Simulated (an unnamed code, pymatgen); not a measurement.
**Simulating diffraction from SiAs3**

Wanted: positions, intensities and indices of the lines of SiAs3. A made-up structure: cell and coordinates come from a PBE relaxation of a made-up starting structure.

Library: pymatgen 2026.9.24; kinematic powder X-ray diffraction, neutral independent atoms without anomalous dispersion, Lorentz-polarisation factor of an unpolarised beam without monochromator. For the neutron runs: kinematic powder neutron diffraction, constant wavelength, bound coherent scattering lengths of natural elements, Lorentz factor 1/(sin² θ cos θ), nuclear scattering alone.

## Run 1: Co Kα (mean) X-rays, λ = 1.79026 Å

Contents of sample.cif:

```cif
data_sample
_cell_length_a 5.83943
_cell_length_b 5.83943
_cell_length_c 5.20530
_cell_angle_alpha 90.0000
_cell_angle_beta 90.0000
_cell_angle_gamma 120.0000
_space_group_name_H-M_alt 'P6_3/mmc'
_space_group_IT_number 194
loop_
_space_group_symop_operation_xyz
  'x,y,z'
  '-x,-y,-z'
  'x-y,x,z+1/2'
  '-x+y,-x,-z+1/2'
  '-y,x-y,z'
  'y,-x+y,-z'
  '-x,-y,z+1/2'
  'x,y,-z+1/2'
  '-x+y,-x,z'
  'x-y,x,-z'
  'y,-x+y,z+1/2'
  '-y,x-y,-z+1/2'
  '-y,-x,-z+1/2'
  'y,x,z+1/2'
  '-x,-x+y,-z'
  'x,x-y,z'
  '-x+y,y,-z+1/2'
  'x-y,-y,z+1/2'
  'y,x,-z'
  '-y,-x,z'
  'x,x-y,-z+1/2'
  '-x,-x+y,z+1/2'
  'x-y,-y,-z'
  '-x+y,y,z'
loop_
_atom_site_label
_atom_site_type_symbol
_atom_site_fract_x
_atom_site_fract_y
_atom_site_fract_z
_atom_site_occupancy
  As1 As 0.18222 0.36444 0.250000 1
  Si1 Si 0.333333 0.666667 0.750000 1
```

run.py:

```python
from pymatgen.analysis.diffraction.xrd import XRDCalculator
from pymatgen.io.cif import CifParser

s = CifParser("sample.cif", occupancy_tolerance=1.01).parse_structures(primitive=False)[0]
print(s.composition.formula, "|", len(s), "sites | density %.3f g/cm^3" % s.density)
calc = XRDCalculator(wavelength="CoKa", debye_waller_factors={"As": 0.59, "Si": 0.81})
pat = calc.get_pattern(s, two_theta_range=(5, 120))
from math import pi
print("  2theta        Q        d        I  hkl")
for tt, d, i, hkls in zip(pat.x, pat.d_hkls, pat.y, pat.hkls):
    if i >= 1:
        print(f"{tt:8.3f} {2 * pi / d:8.4f} {d:8.4f} {i:8.2f}  " + " ".join("(" + " ".join(map(str, h["hkl"])) + ")x%d" % h["multiplicity"] for h in hkls))
```

```console
$ python run.py
```

```text
Si2 As6 | 8 sites | density 5.463 g/cm^3
  2theta        Q        d        I  hkl
  28.575   1.7323   3.6272    26.41  (1 0 -1 1)x12
  35.707   2.1520   2.9197     3.94  (2 -1 -1 0)x6
  40.233   2.4141   2.6027    36.22  (0 0 0 2)x2
  41.466   2.4849   2.5285    23.42  (2 0 -2 0)x6
  46.353   2.7626   2.2744   100.00  (2 0 -2 1)x12
  54.870   3.2341   1.9428     2.36  (2 -1 -1 2)x12
  55.849   3.2872   1.9114     6.48  (3 -1 -2 0)x12
  59.151   3.4645   1.8136    15.86  (2 0 -2 2)x12
  64.148   3.7273   1.6857     1.23  (3 0 -3 0)x6
  66.106   3.8284   1.6412     2.46  (1 0 -1 3)x12
  67.858   3.9179   1.6037     5.00  (3 0 -3 1)x12
  71.047   4.0785   1.5406     6.15  (3 -1 -2 2)x24
  75.637   4.3040   1.4599    12.90  (4 -2 -2 0)x6
  77.464   4.3918   1.4307    20.79  (2 0 -2 3)x12
  78.494   4.4409   1.4149     1.35  (3 0 -3 2)x12
  86.922   4.8283   1.3013     3.72  (0 0 0 4)x2
  89.342   4.9348   1.2732    17.11  (4 -2 -2 2)x12
  90.148   4.9698   1.2643     1.82  (4 0 -4 0)x6
  93.539   5.1143   1.2286    11.23  (4 0 -4 1)x12
  95.523   5.1968   1.2091     2.14  (3 0 -3 3)x12
 100.986   5.4157   1.1602     1.23  (5 -2 -3 0)x12
 101.359   5.4302   1.1571     4.11  (2 0 -2 4)x12
 103.837   5.5251   1.1372     3.02  (4 0 -4 2)x12
 104.460   5.5486   1.1324     5.38  (5 -2 -3 1)x24
 112.026   5.8202   1.0796     3.20  (5 -1 -4 1)x24
 112.640   5.8411   1.0757     2.71  (3 -1 -2 4)x24
 115.286   5.9294   1.0597     2.36  (5 -2 -3 2)x24
```

Time and hardware: 1.2 s on 4 threads of Arm Neoverse V2 (shared host), peak memory 0.17 GiB.

27 lines are printed; the strongest is 201 at 46.35° (d = 2.274 Å).

## Run 2: neutrons of λ = 2.0775 Å

Contents of run.py:

```python
from pymatgen.analysis.diffraction.neutron import NDCalculator
from pymatgen.core import Structure

s = Structure.from_file("sample.cif")
print(s.composition.formula, "|", len(s), "sites | density %.3f g/cm^3" % s.density)
calc = NDCalculator(wavelength=2.0775)
pat = calc.get_pattern(s, two_theta_range=(10, 80))
from math import pi
print("  2theta        Q        d        I  hkl")
for tt, d, i, hkls in zip(pat.x, pat.d_hkls, pat.y, pat.hkls):
    if i >= 1:
        print(f"{tt:8.3f} {2 * pi / d:8.4f} {d:8.4f} {i:8.2f}  " + " ".join("(" + " ".join(map(str, h["hkl"])) + ")x%d" % h["multiplicity"] for h in hkls))
```

```console
$ python run.py
```

```text
Si2 As6 | 8 sites | density 5.463 g/cm^3
  2theta        Q        d        I  hkl
  33.283   1.7323   3.6272     6.98  (1 0 -1 1)x12
  47.045   2.4141   2.6027    30.16  (0 0 0 2)x2
  48.511   2.4849   2.5285    20.30  (2 0 -2 0)x6
  54.350   2.7626   2.2744   100.00  (2 0 -2 1)x12
  65.838   3.2872   1.9114     5.35  (3 -1 -2 0)x12
  69.886   3.4645   1.8136    23.23  (2 0 -2 2)x12
  78.533   3.8284   1.6412     1.77  (1 0 -1 3)x12
```

Run time: 1.2 s on 4 threads of Arm Neoverse V2 (shared host), peak memory 0.17 GiB.

7 lines are printed; the strongest is 201 at 54.35° (d = 2.274 Å).

## Run 3: Cu Kα1 X-rays, λ = 1.54056 Å

run.py:

```python
from pymatgen.analysis.diffraction.xrd import XRDCalculator
from pymatgen.io.cif import CifParser

s = CifParser("sample.cif", occupancy_tolerance=1.01).parse_structures(primitive=False)[0]
print(s.composition.formula, "|", len(s), "sites | density %.3f g/cm^3" % s.density)
calc = XRDCalculator(wavelength="CuKa1", debye_waller_factors={"As": 0.36, "Si": 0.6})
pat = calc.get_pattern(s, two_theta_range=(10, 90))
print("2theta      d       I   hkl x multiplicity")
for tt, d, i, hkls in zip(pat.x, pat.d_hkls, pat.y, pat.hkls):
    if i >= 0.5:
        print("%7.3f %7.4f %7.2f  " % (tt, d, i) + " ".join("(" + " ".join(map(str, h["hkl"])) + ")x%d" % h["multiplicity"] for h in hkls))
```

```console
$ python run.py
```

```text
Si2 As6 | 8 sites | density 5.463 g/cm^3
2theta      d       I   hkl x multiplicity
 24.522  3.6272   25.30  (1 0 -1 1)x12
 30.594  2.9197    3.84  (2 -1 -1 0)x6
 34.430  2.6027   35.65  (0 0 0 2)x2
 35.472  2.5285   23.13  (2 0 -2 0)x6
 39.592  2.2744  100.00  (2 0 -2 1)x12
 46.716  1.9428    2.41  (2 -1 -1 2)x12
 47.531  1.9114    6.63  (3 -1 -2 0)x12
 50.267  1.8136   16.32  (2 0 -2 2)x12
 54.381  1.6857    1.27  (3 0 -3 0)x6
 55.983  1.6412    2.55  (1 0 -1 3)x12
 57.412  1.6037    5.18  (3 0 -3 1)x12
 59.999  1.5406    6.37  (3 -1 -2 2)x24
 63.692  1.4599   13.23  (4 -2 -2 0)x6
 65.151  1.4307   21.20  (2 0 -2 3)x12
 65.970  1.4149    1.38  (3 0 -3 2)x12
 69.329  1.3543    0.93  (4 -1 -3 1)x24
 72.587  1.3013    3.61  (0 0 0 4)x2
 74.454  1.2732   16.29  (4 -2 -2 2)x12
 75.073  1.2643    1.72  (4 0 -4 0)x6
 77.655  1.2286   10.29  (4 0 -4 1)x12
 79.151  1.2091    1.92  (3 0 -3 3)x12
 83.201  1.1602    1.03  (5 -2 -3 0)x12
 83.474  1.1571    3.44  (2 0 -2 4)x12
 85.273  1.1372    2.44  (4 0 -4 2)x12
 85.722  1.1324    4.32  (5 -2 -3 1)x24
```

Time and hardware: 1.2 s on 4 threads of Arm Neoverse V2 (shared host), peak memory 0.17 GiB.

25 lines are printed; the strongest is 201 at 39.59° (d = 2.274 Å).

**Reading.** The cell of run 1 is hexagonal, P6_3/mmc. In the true structure no condition holds for general hkl: the lattice is primitive. Further conditions: hhl: l=2n (conditions on zones mark glide planes, those on rows screw axes). Absences alone leave P31c, P-31c, P6_3mc, P-62c and P6_3/mmc; intensities must choose among them. pymatgen writes hexagonal indices with four numbers and prints one member of each family of equal d, which need not be the member that the centring allows; its multiplicities count absent members too.

[Logs are printed without paths, hosts, clocks, repeated set-up lines and the standing remarks that a program may print on its own settings, such as how far it seeks lower states.]

[A formula made up here can match a known compound.]
